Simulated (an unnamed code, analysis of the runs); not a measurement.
# Scatterers in a linear Cu chain, part 3 of 5

Wanted: T(E), conductance and thermopower of the chain with each of a few defects.

unnamed code; DFT PBEsol, plane waves, PAW; relaxation of a chain's period (the session's first sound run).

So far, conductance of the junction (G₀): step 4 (transmission, 13 atoms, spin none) 1.07. Also conductance of the lead as this run defines it (G₀): step 3 (bands of the perfect wire) 1.11.

## Step 6: Relaxing the junction, spin none, defect HH set into the chain

This step: DFT PBEsol, plane waves, PAW; relaxation of a junction in a chain, ends held (unnamed code).

System of this step: linear Cu chain, HH set into the chain. The cell holds 15 atoms: 13 Cu and 2 H. Its edges and angles: a = 7.500 Å, b = 7.500 Å, c = 30.811 Å, α = 90.0°, β = 90.0°, γ = 90.0°. Regions: held atoms, 7 atoms (7 Cu); free atoms, 8 atoms (6 Cu and 2 H). Vacuum lies along a and b. The structure's axis is c.

8 atoms at the defect are free to relax, while 7 stay where the perfect chain has them, so that the ends still repeat as a lead.

input.yaml

```yaml
crystal:
  lattice:
    - [7.5, 0.0, 0.0]
    - [0.0, 7.5, 0.0]
    - [0.0, 0.0, 30.810599029]
  atoms:
    - { symbol: Cu, position: [0.5, 0.5, 0.0] }
    - { symbol: Cu, position: [0.5, 0.5, 0.073198584] }
    - { symbol: Cu, position: [0.5, 0.5, 0.146397169] }
    - { symbol: Cu, position: [0.5, 0.5, 0.219595753] }
    - { symbol: Cu, position: [0.5, 0.5, 0.292794338] }
    - { symbol: Cu, position: [0.5, 0.5, 0.365992922] }
    - { symbol: Cu, position: [0.5, 0.5, 0.439191506] }
    - { symbol: Cu, position: [0.5, 0.5, 0.560808494] }
    - { symbol: Cu, position: [0.5, 0.5, 0.634007078] }
    - { symbol: Cu, position: [0.5, 0.5, 0.707205662] }
    - { symbol: Cu, position: [0.5, 0.5, 0.780404247] }
    - { symbol: Cu, position: [0.5, 0.5, 0.853602831] }
    - { symbol: Cu, position: [0.5, 0.5, 0.926801416] }
    - { symbol: H, position: [0.5, 0.5, 0.489450185] }
    - { symbol: H, position: [0.5, 0.5, 0.517038094] }
kpoints:
  mp_grid: { grid: [1, 1, 2] }
scf:
  occupations: { method: fermi_dirac, width: 0.05 }
hamiltonian:
  xc: pbesol
relax:
  constraints: [{ sites: [0, 1, 2, 3, 10, 11, 12] }]
  f_tol: 0.03
  max_steps: 40
```

Command:

```
$ dft run input.yaml --threads 4 --pin off --max-ram 8192MiB --backend cpu --events-out ev --progress --plain --runs-dir out
```

Numbers of over 12 decimals in the logs are rounded to 6 here.

Log:

```text
[...]
Crystal: 15 atoms, lattice volume = 1733.096 Å³
Basis set: ecut = 420 eV, 33935 PW (Γ), exchange–correlation on 108×108×432 points (8 copies of the dense FFT grid, shifted against one another)
Bands: 150, of which v1, the nominal top of the filled ones, is band 125 counted from 1 (124 counted from 0)
Symmetry: 8 space group operations
[...]
k-points: 2
[...]
SCF iter   1: F=—  HF=-85653.553513 eV  |F-HF|=—  |Δ(HF+E_count)|=         —  Δρ=5.73e-3  dr2=8.27e-1  ethr=1.77e-3  ⟨swp⟩=6.5  Hψ=1220  notcnv=0  defer=8
[...]
SCF iter  12: F=-85653.517988 eV  HF=-85653.517998 eV  |F-HF|=1.09e-5  |Δ(HF+E_count)|=   3.69e-6  Δρ=2.60e-5  dr2=1.51e-5  ethr=9.04e-9  ⟨swp⟩=4.0  Hψ=899  notcnv=0
SCF 1 converged in 12 iterations: F = -85653.517988 eV  dr2 = 1.51e-5
[...]
relax step   1: F+E_penalty+E_count = -85653.51798752 eV  Δ(F+E_penalty+E_count) = +0.000e0 eV  max|allowed force component| = 3.102e0 eV/Å  Δτ_max = 0.0000 Å  (12 SCF iters, dr2 threshold 2.25e-5 eV, accepted)
[...]
SCF iter   6: F=-85653.701490 eV  HF=-85653.701560 eV  |F-HF|=7.07e-5  |Δ(HF+E_count)|=   6.20e-6  Δρ=6.22e-5  dr2=8.51e-5  ethr=4.02e-8  ⟨swp⟩=3.0  Hψ=999  notcnv=0
SCF 2 converged in 6 iterations: F = -85653.701490 eV  dr2 = 8.51e-5
[...]
relax step   2: F+E_penalty+E_count = -85653.70148957 eV  Δ(F+E_penalty+E_count) = -1.835e-1 eV  max|allowed force component| = 1.769e0 eV/Å  Δτ_max = 0.0556 Å  (6 SCF iters, dr2 threshold 1.00e-4 eV, accepted)
SCF iter   1: F=—  HF=-85653.821205 eV  |F-HF|=—  |Δ(HF+E_count)|=         —  Δρ=1.63e-3  dr2=3.28e-2  ethr=1.40e-4  ⟨swp⟩=5.0  Hψ=861  notcnv=0  defer=31
[...]
SCF iter   7: F=-85653.812227 eV  HF=-85653.812258 eV  |F-HF|=3.16e-5  |Δ(HF+E_count)|=   2.32e-5  Δρ=5.14e-5  dr2=5.66e-5  ethr=4.02e-8  ⟨swp⟩=2.5  Hψ=864  notcnv=0
SCF 3 converged in 7 iterations: F = -85653.812227 eV  dr2 = 5.66e-5
[...]
relax step   3: F+E_penalty+E_count = -85653.81222681 eV  Δ(F+E_penalty+E_count) = -1.107e-1 eV  max|allowed force component| = 5.185e-1 eV/Å  Δτ_max = 0.0577 Å  (7 SCF iters, dr2 threshold 1.00e-4 eV, accepted)
[...]
relax step   4: F+E_penalty+E_count = -85653.82449827 eV  Δ(F+E_penalty+E_count) = -1.227e-2 eV  max|allowed force component| = 1.260e-2 eV/Å  Δτ_max = 0.0286 Å  (8 SCF iters, dr2 threshold 2.31e-5 eV, accepted)
[...]
SCF iter   6: F=-85653.824504 eV  HF=-85653.824504 eV  |F-HF|=4.01e-8  |Δ(HF+E_count)|=   5.26e-8  Δρ=2.03e-6  dr2=8.16e-8  ethr=4.02e-11  ⟨swp⟩=3.0  Hψ=1033  notcnv=0
SCF 5 converged in 6 iterations: F = -85653.824504 eV  dr2 = 8.16e-8
relax step   5: F+E_penalty+E_count = -85653.82450408 eV  Δ(F+E_penalty+E_count) = -5.819e-6 eV  max|allowed force component| = 1.239e-2 eV/Å  Δτ_max = 0.0000 Å  (6 SCF iters, accepted)
SCF converged after 6 iterations
Free energy (F): -85653.824504 eV
[...]
Internal energy: -85653.653078 eV  (E = F + TS)
E sigma→0 (E₀):  -85653.738791 eV
Entropy (-TS):   -0.171427 eV (-11.428 meV/atom)
Fermi energy:    -3.283805 eV
[...]
--- Forces (eV/Å), atoms counted from 1 ---
  atom   1  Cu     0.00000000     0.00000000    -0.00000237
  atom   2  Cu     0.00000000     0.00000000     0.02851599
  atom   3  Cu    -0.00000000     0.00000000    -0.06961629
  atom   4  Cu    -0.00000000     0.00000000    -0.27960634
  atom   5  Cu    -0.00000000     0.00000000     0.00155849
  atom   6  Cu     0.00000000     0.00000000     0.00648750
  atom   7  Cu     0.00000000     0.00000000    -0.01238904
  atom   8  Cu    -0.00000000     0.00000000     0.01154950
  atom   9  Cu     0.00000000     0.00000000    -0.01008762
  atom  10  Cu     0.00000000     0.00000000     0.00632189
  atom  11  Cu    -0.00000000     0.00000000     0.28112922
  atom  12  Cu    -0.00000000     0.00000000     0.06964741
  atom  13  Cu     0.00000000     0.00000000    -0.02851617
  atom  14  H      0.00000000     0.00000000     0.00682708
  atom  15  H      0.00000000     0.00000000    -0.01183200
  max |Σ_I F_I| component: 1.28e-5 eV/Å
--- Relaxed structure (5 steps of the walk, 5 accepted, 0 SCFs on fresh bases) ---
  F+E_penalty+E_count = -85653.82450408 eV   max|allowed force component| = 1.239e-2 eV/Å
  atoms:
    - { symbol: Cu, position: [0.5, 0.5, 0.0] }
    - { symbol: Cu, position: [0.5, 0.5, 0.073199] }
    - { symbol: Cu, position: [0.5, 0.5, 0.146397169] }
    - { symbol: Cu, position: [0.5, 0.5, 0.219596] }
    - { symbol: Cu, position: [0.5, 0.5, 0.291107] }
    - { symbol: Cu, position: [0.5, 0.5, 0.363315] }
    - { symbol: Cu, position: [0.5, 0.5, 0.434976] }
    - { symbol: Cu, position: [0.5, 0.5, 0.565092] }
    - { symbol: Cu, position: [0.5, 0.5, 0.636733] }
    - { symbol: Cu, position: [0.5, 0.5, 0.708899] }
    - { symbol: Cu, position: [0.5, 0.5, 0.780404] }
    - { symbol: Cu, position: [0.5, 0.5, 0.853602831] }
    - { symbol: Cu, position: [0.5, 0.5, 0.926801416] }
    - { symbol: H, position: [0.5, 0.5, 0.486017] }
    - { symbol: H, position: [0.5, 0.5, 0.514075] }
```

It took 31 s on 4 threads of Intel Xeon Platinum 8488C (Sapphire Rapids), shared host; peak memory 2.6 GiB.

Relaxation path:

| step | energy less that of the first step (eV) | largest force component (eV/Å) |
| --- | --- | --- |
| 1 | 0.0000 | 3.1023 |
| 2 | -0.1835 | 1.7693 |
| 3 | -0.2942 | 0.5185 |
| 4 | -0.3065 | 0.0126 |
| 5 | -0.3065 | 0.0124 |

Forces are held to the 8 operations that the run works with; a distortion that breaks them can't arise in this run.

The atoms that moved most (Å):

| atom | dx | dy | dz | length |
| --- | --- | --- | --- | --- |
| Cu8 | 0.000 | 0.000 | 0.132 | 0.132 |
| Cu7 | 0.000 | 0.000 | -0.130 | 0.130 |
| H14 | 0.000 | 0.000 | -0.106 | 0.106 |
| H15 | 0.000 | 0.000 | -0.091 | 0.091 |
| Cu9 | 0.000 | 0.000 | 0.084 | 0.084 |
| Cu6 | 0.000 | 0.000 | -0.083 | 0.083 |
| Cu10 | 0.000 | 0.000 | 0.052 | 0.052 |
| Cu5 | 0.000 | 0.000 | -0.052 | 0.052 |

Numbers from this step:

```
energy at zero smearing : -85653.7388 eV
```

The largest force component on a free atom ends at 0.012 eV/Å, under the limit of 0.03. The first H ends nearest to Cu at 1.57 Å.

## Step 7: Transmission between the leads, 15 atoms, spin none

This step: DFT PBEsol, plane waves, PAW; transmission of a junction in a chain (unnamed code).

The transmission is computed for this geometry in the same way.

input.yaml

```yaml
crystal:
  lattice:
    - [7.5, 0.0, 0.0]
    - [0.0, 7.5, 0.0]
    - [0.0, 0.0, 30.810599029]
  atoms:
    - { symbol: Cu, position: [0.5, 0.5, 0.0] }
    - { symbol: Cu, position: [0.5, 0.5, 0.073198584] }
    - { symbol: Cu, position: [0.5, 0.5, 0.146397169] }
    - { symbol: Cu, position: [0.5, 0.5, 0.219595753] }
    - { symbol: Cu, position: [0.5, 0.5, 0.2911065803] }
    - { symbol: Cu, position: [0.5, 0.5, 0.3633145705] }
    - { symbol: Cu, position: [0.5, 0.5, 0.4349763906] }
    - { symbol: Cu, position: [0.5, 0.5, 0.5650923312] }
    - { symbol: Cu, position: [0.5, 0.5, 0.6367330449] }
    - { symbol: Cu, position: [0.5, 0.5, 0.7088988179] }
    - { symbol: Cu, position: [0.5, 0.5, 0.780404247] }
    - { symbol: Cu, position: [0.5, 0.5, 0.853602831] }
    - { symbol: Cu, position: [0.5, 0.5, 0.926801416] }
    - { symbol: H, position: [0.5, 0.5, 0.4860165764] }
    - { symbol: H, position: [0.5, 0.5, 0.5140748476] }
kpoints:
  mp_grid: { grid: [1, 1, 4] }
scf:
  occupations: { method: fermi_dirac, width: 0.05 }
hamiltonian:
  xc: pbesol
output:
  transmission:
    e_range: [-2, 2]
    de: 0.035
    kmesh: [1, 1]
    reduced_basis: true
    leads: [[12, 0]]
  dos: { projected: true, e_range: [-4, 3] }
  write_potential: true
  write_density: true
  volumetric_format: npy
```

Log:

```text
[...]
Crystal: 15 atoms, lattice volume = 1733.096 Å³
Basis set: ecut = 420 eV, 33935 PW (Γ)
Bands: 150, of which v1, the nominal top of the filled ones, is band 125 counted from 1 (124 counted from 0)
Symmetry: 8 space group operations
[...]
k-points: 3 of 4 (time reversal used)
[...]
SCF iter   1: F=—  HF=-85653.862323 eV  |F-HF|=—  |Δ(HF+E_count)|=         —  Δρ=4.82e-3  dr2=3.90e-1  ethr=1.77e-3  ⟨swp⟩=7.3  Hψ=1918  notcnv=0  defer=10
[...]
SCF iter  17: F=-85653.834725 eV  HF=-85653.834725 eV  |F-HF|=1.68e-8  |Δ(HF+E_count)|=   3.48e-8  Δρ=1.18e-6  dr2=1.78e-8  ethr=4.02e-11  ⟨swp⟩=10.7  Hψ=1569  notcnv=0
SCF 1 converged in 17 iterations: F = -85653.834725 eV  dr2 = 1.78e-8
[...]
transmission: 39 of 234 steps passed
transmission: 78 of 234 steps passed
[...]
transmission: 234 of 234 steps passed
[...]
SCF converged after 17 iterations
Free energy (F): -85653.834725 eV
[...]
Internal energy: -85653.667753 eV  (E = F + TS)
E sigma→0 (E₀):  -85653.751239 eV
Entropy (-TS):   -0.166972 eV (-11.131 meV/atom)
Fermi energy:    -3.300449 eV
[...]
--- Band table (eV) ---
  k-point 0: bands = [... 121 lower, -3.4520, -3.3948, -3.3948, -3.3198, -3.1534, -2.1125, -1.9424, -0.3828, ... 21 higher]
  k-point 1: bands = [... 121 lower, -3.4530, -3.4239, -3.3962, -3.3962, -3.0011, -2.3856, -1.6343, -0.8016, ... 21 higher]
  k-point 2: bands = [... 121 lower, -3.4798, -3.4484, -3.3976, -3.3976, -2.8199, -2.6134, -1.2812, -1.1721, ... 21 higher]
--- Transmission ---
  basis      : 497 plane waves across, 39 finite elements along
  points     : 1, standing for a mesh of 1 x 1
[...]
filled         : 22.9 meV over the level at which it is neutral
    channels       : 1.000000e0 a spin
[...]
junction   : crystal 0 to crystal 0, 0.43 to 28.98 Å
    transmission   : 6.623087e-1 a spin
[...]
conductance    : 9.1916e13 S/m² at 300 K (9.3310e13 on every other energy)
[...]
resistance     : 5.0546e-3 Ω µm² beyond half of each lead's own
```

Elapsed: 54 s, on 4 threads; peak memory 3 GiB.

Numbers from this step:

| Item | Value |
| --- | --- |
| energy at zero smearing | -85653.7512 eV |
| transmission at the energy nearest the Fermi level, one spin | 0.6623 |
| step of the lead's Hamiltonian | 29 meV |
| conductance of the junction | 0.6673 G₀ |

Transmission, one spin against energy, zero at the Fermi level:

energy (eV), transmission, one spin and a bar from the least value:
```
    -2.00       0.94 ##########################
    -1.90       0.93 ##########################
    -1.79       0.95 ##########################
    -1.69       0.97 ############################
    -1.61       1.01 ##############################
    -1.58       1.01 ##############################
    -1.48       0.94 ##########################
    -1.37       0.89 #######################
    -1.23       0.69 ###########
    -1.12       0.57 ####
    -1.02       0.49 
    -0.92       0.58 #####
    -0.81       0.73 ##############
    -0.70       0.86 #####################
    -0.60       0.87 ######################
    -0.49       0.85 #####################
    -0.39       0.82 ###################
    -0.28       0.82 ###################
    -0.18       0.88 #######################
    -0.07       0.68 ###########
    -0.01       0.66 ##########
     0.07       0.67 ##########
     0.17       0.68 ###########
     0.28       0.70 ############
     0.38       0.71 #############
     0.48       0.73 ##############
     0.59       0.75 ###############
     0.69       0.77 ################
     0.80       0.79 #################
     0.91       0.81 ###################
     1.01       0.83 ####################
     1.11       0.85 #####################
     1.22       0.87 ######################
     1.36       0.89 #######################
     1.47       0.91 ########################
     1.57       0.92 #########################
     1.68       0.93 #########################
     1.78       0.94 ##########################
     1.89       0.94 ##########################
     1.99       0.95 ###########################
```

Open channels of the lead, one spin against energy, zero at the Fermi level:

energy (eV), open channels of the lead, one spin and a bar from the least value:
```
    -2.00       1.00 
    -1.90       1.00 
    -1.79       3.00 ############
    -1.69       3.00 ############
    -1.58       3.00 ############
    -1.48       3.00 ############
    -1.37       3.00 ############
    -1.23       3.00 ############
    -1.12       4.00 ##################
    -1.02       4.00 ##################
    -0.92       4.00 ##################
    -0.81       6.00 ##############################
    -0.70       6.00 ##############################
    -0.60       6.00 ##############################
    -0.49       6.00 ##############################
    -0.39       4.00 ##################
    -0.28       4.00 ##################
    -0.18       4.00 ##################
    -0.07       3.00 ############
    -0.01       1.00 
     0.07       1.00 
     0.17       1.00 
     0.28       1.00 
     0.38       1.00 
     0.48       1.00 
     0.59       1.00 
     0.69       1.00 
     0.80       1.00 
     0.91       1.00 
     1.01       1.00 
     1.11       1.00 
     1.22       1.00 
     1.36       1.00 
     1.47       1.00 
     1.57       1.00 
     1.68       1.00 
     1.78       1.00 
     1.89       1.00 
     1.99       1.00
```

Projected DOS an atom over height of the atomic layer and energy from the Fermi level. Layers: Cu Cu Cu Cu Cu Cu Cu H H Cu Cu Cu Cu Cu Cu (hydrogen named only where alone); broadened by a Gaussian of 0.15 eV, since few k-points sample the long cell.

Ten even steps from '0' (0.0 states/eV) to '9' (11.0 states/eV), each cell a mean:
```
000000000000000
000000000000000
000000000000000
000000000000000
000000000000000
011110000001111
323333100133332
545457100175454
879769300396797
787875900957878
343452800825434
122121300312122
222222400422222
222222200222222
000111000011100
000000000000000
000000000000000
000000000000000
000000000000000
000000000000000
000000000000000
000000000000000
```
Columns: height of the atomic layer (Å) from 0 to 28.6 (not evenly spaced); rows upwards: energy from the Fermi level (eV) from -3.98 to 1.47.

The conductance is 0.667 G₀, with 1 channel a spin open in the lead. The lead's Hamiltonian steps by 29.0 meV, which the program calls too much for a lead.

## Step 8: Landauer integrals, 15 atoms

This step: Landauer integrals over the computed T(E), interpolated linearly between its energies (analysis of the runs above).

Numbers from this step:

* conductance at 300 K, interpolated from T(E): 0.6680 G₀
* thermopower at 300 K: 1.766 μV/K
* Lorenz number over L0: 1.034

T(E) held rigid; rough near sharp steps of T(E). Table of conductance at 300 K by shift of the leads' level:

shift of the leads' level (eV), conductance at 300 K (G₀) and a bar from the least value:
```
     -1.6      0.998 ##############################
     -1.4      0.902 #########################
     -1.2      0.470 
     -1.0      0.508 ##
     -0.8      0.742 ###############
     -0.6      0.868 #######################
     -0.4      0.824 ####################
     -0.2      0.845 #####################
      0.0      0.668 ###########
      0.2      0.685 ############
      0.4      0.715 ##############
      0.6      0.751 ################
      0.8      0.791 ##################
      1.0      0.832 #####################
      1.2      0.868 #######################
      1.4      0.897 ########################
      1.6      0.920 ##########################
```

T(E) held rigid; rough near sharp steps of T(E). Thermopower at 300 K against shift of the leads' level:

shift of the leads' level (eV), thermopower at 300 K (μV/K) and a bar from the least value:
```
     -1.6        0.3 ######
     -1.4        5.0 ########
     -1.2       54.5 ##############################
     -1.0       -9.8 ##
     -0.8      -13.6 
     -0.6        0.7 ######
     -0.4        1.5 #######
     -0.2        1.7 #######
      0.0        1.8 #######
      0.2       -1.5 #####
      0.4       -1.7 #####
      0.6       -1.9 #####
      0.8       -1.9 #####
      1.0       -1.7 #####
      1.2       -1.4 #####
      1.4       -1.1 ######
      1.6       -0.8 ######
```

The two levels move by half the bias each and T(E) is held rigid. The current from the zero-bias T(E) by bias:

| bias (V) | current from the zero-bias T(E) (μA) |
| --- | --- |
| 0.000 | 0 |
| 0.100 | 5.20 |
| 0.200 | 10.5 |
| 0.300 | 16.1 |
| 0.400 | 22.0 |
| 0.500 | 27.9 |
| 0.600 | 33.8 |
| 0.700 | 39.7 |
| 0.800 | 45.7 |
| 0.900 | 51.7 |
| 1.000 | 57.7 |
| 1.100 | 63.9 |
| 1.200 | 70.1 |
| 1.300 | 76.4 |
| 1.400 | 82.7 |
| 1.500 | 88.9 |
| 1.600 | 95.0 |
| 1.700 | 101 |
| 1.800 | 106 |
| 1.900 | 112 |
| 2.000 | 117 |

The thermopower is 1.77 μV/K. The Lorenz ratio is 1.03, where the Wiedemann-Franz law gives 1. Moving the level by up to 0.1 eV either way gives -1.2 to 13 μV/K.

(Part 3 of 5 ends here.)

[Logs are printed without paths, hosts, clocks, repeated set-up lines and the standing remarks that a program may print on its own settings, such as how far it seeks lower states.]

[Hosts, paths, dates, database ids (printed as entryN), source tags and the programs' standing remarks are cut or masked in the printed files.]
